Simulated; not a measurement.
# (AlN)1(GaN)2 [001] superlattice, started as zinc blende: phonon inputs changed, part 2 of 2

Aim: a phonon run on (AlN)1(GaN)2 [001] superlattice, started as zinc blende at the usual settings, then tests of other inputs against it.

DFT PBEsol, scalar-relativistic, plane waves, PAW.

So far: The structure; Modes at Γ.

The structure was built from a prototype and need not be the compound's stable phase.

### 2. Modes at Γ (continued)

Without the LO-TO term. Patterns of degenerate modes are one choice out of their space. The modes at Γ (shares of kinetic energy by element, %):

| mode | frequency (cm⁻¹) | symmetry | Al % | Ga % | N % |
| --- | --- | --- | --- | --- | --- |
| 1 | 0.0 | acoustic | 13 | 67 | 20 |
| 2 | 0.0 | acoustic | 13 | 67 | 20 |
| 3 | 0.0 | acoustic | 13 | 67 | 20 |
| 4 | 172.1 | E | 0 | 92 | 8 |
| 5 | 172.1 | E | 0 | 92 | 8 |
| 6 | 241.5 | E | 56 | 21 | 22 |
| 7 | 241.5 | E | 56 | 21 | 22 |
| 8 | 286.4 | A1 | 0 | 93 | 7 |
| 9 | 387.5 | B2 | 50 | 24 | 26 |
| 10 | 554.6 | E | 2 | 12 | 85 |
| 11 | 554.6 | E | 2 | 12 | 85 |
| 12 | 577.6 | B2 | 17 | 7 | 76 |
| 13 | 589.1 | E | 0 | 8 | 92 |
| 14 | 589.1 | E | 0 | 8 | 92 |
| 15 | 660.0 | E | 28 | 0 | 72 |
| 16 | 660.0 | E | 28 | 0 | 72 |
| 17 | 698.4 | A1 | 0 | 7 | 93 |
| 18 | 732.9 | B2 | 20 | 2 | 78 |

Displacements in mode 4 (172.1 cm⁻¹), the largest set to 1:
```
Al1 -0.13  0.00  0.00
Ga2  0.03  1.00  0.00
Ga3  0.02 -1.00  0.00
N4  -0.33  0.34  0.00
N5   0.63  0.00  0.00
N6  -0.34 -0.34  0.00
```

Displacements in mode 18 (732.9 cm⁻¹), the largest set to 1:
```
Al1  0.00  0.00  0.50
Ga2  0.00  0.00 -0.06
Ga3  0.00  0.00 -0.06
N4   0.00  0.00 -0.66
N5   0.00  0.00  1.00
N6   0.00  0.00 -0.66
```

Before it was imposed, the acoustic sum rule was missed by 1.4e-4 eV/Å² and the charge sum rule by 0.0058 e. Small misses are needed for a sound result but don't prove that mesh and cutoff are converged. The lowest optical mode is real, 172 cm⁻¹.

The log warns of the k mesh: “the force constants stand on the 8×8×8 k-mesh, whose period is 11.50 times the interband length at k = (0.0000, 0.0000, 0.0000), direct gap 2.385 eV, under 14: take them and everything formed from them as unconverged”.

### 3. Test: a path without a q mesh

The change under test: a path without a q mesh. Against the base run the input also has no field response, no Raman tensors and a cap on SCF iterations.

input.yaml

```yaml
crystal:
  lattice:
    - [2.231299006, 2.231299006, 0.0]
    - [-2.231299006, 2.231299006, 0.0]
    - [2.231299006, 0.0, 6.6706507671]
  atoms:
    - { symbol: Al, position: [0.0, 0.0, 0.0] }
    - { symbol: Ga, position: [0.335126469, 0.664873531, 0.3297470621] }
    - { symbol: Ga, position: [0.664873531, 0.335126469, 0.6702529379] }
    - { symbol: "N", position: [0.4209218454, 0.0790781545, 0.1581563091] }
    - { symbol: "N", position: [0.75, 0.75, 0.5] }
    - { symbol: "N", position: [0.0790781545, 0.4209218455, 0.8418436909] }
kpoints:
  mp_grid: { grid: [8, 8, 8] }
hamiltonian:
  xc: pbesol
scf:
  occupations: { method: fixed }
  max_iter: 60
output:
  eigenvalues: true
phonons:
  method: dfpt
  qpath: { path: [[0, 0, 0], [0.5, 0, 0]], npoints: 10 }
```

Started as:

```sh
$ dft run input.yaml --threads 8 --pin off --max-ram 14336MiB --backend cpu --events-out ev --progress --plain --runs-dir out
```

Numbers of over 12 decimals in the logs are rounded to 6 here.

The log of the run:

```text
Error: invalid value for `phonons.qpath`: set with method: dfpt but no qmesh — the dispersion is interpolated from the force constants that qmesh's solves give; without qmesh the run has at most the zone centre's force constants, and it interpolates nothing from them; set qmesh ([4, 4, 4], say), the mesh of wave vectors that is solved, alongside qpath
```

The job ended after 0.02 s (8 threads of Arm Neoverse V2, shared host; peak memory 0.031 GiB).

The input was rejected at the start.

The program's message: “Error: invalid value for `phonons.qpath`: set with method: dfpt but no qmesh — the dispersion is interpolated from the force constants that qmesh's solves give; without qmesh the run has at most the z …”

The fault put into the input: a path without a q mesh.

### 4. What came out

| Item | Value |
| --- | --- |
| highest optical mode at the zone centre (no LO-TO term), base | 733 cm⁻¹ |
| lowest optical zone-centre mode, base | 172 cm⁻¹ |

What this shows: With a path without a q mesh the run was refused at the start: a path without a q mesh. With the field response the log warns that the k mesh is coarse for the force constants too, so the frequencies may not be converged. The starting cell was built on a prototype and not taken from a measurement, so the phase need not exist. These are harmonic frequencies at zero temperature: anharmonic shifts, linewidths and thermal expansion are left out.

[Logs are printed without paths, hosts, clocks, repeated set-up lines and the standing remarks that a program may print on its own settings, such as how far it seeks lower states.]

[Hosts, paths, dates, database ids (printed as entryN), source tags and the programs' standing remarks are cut or masked in the printed files.]
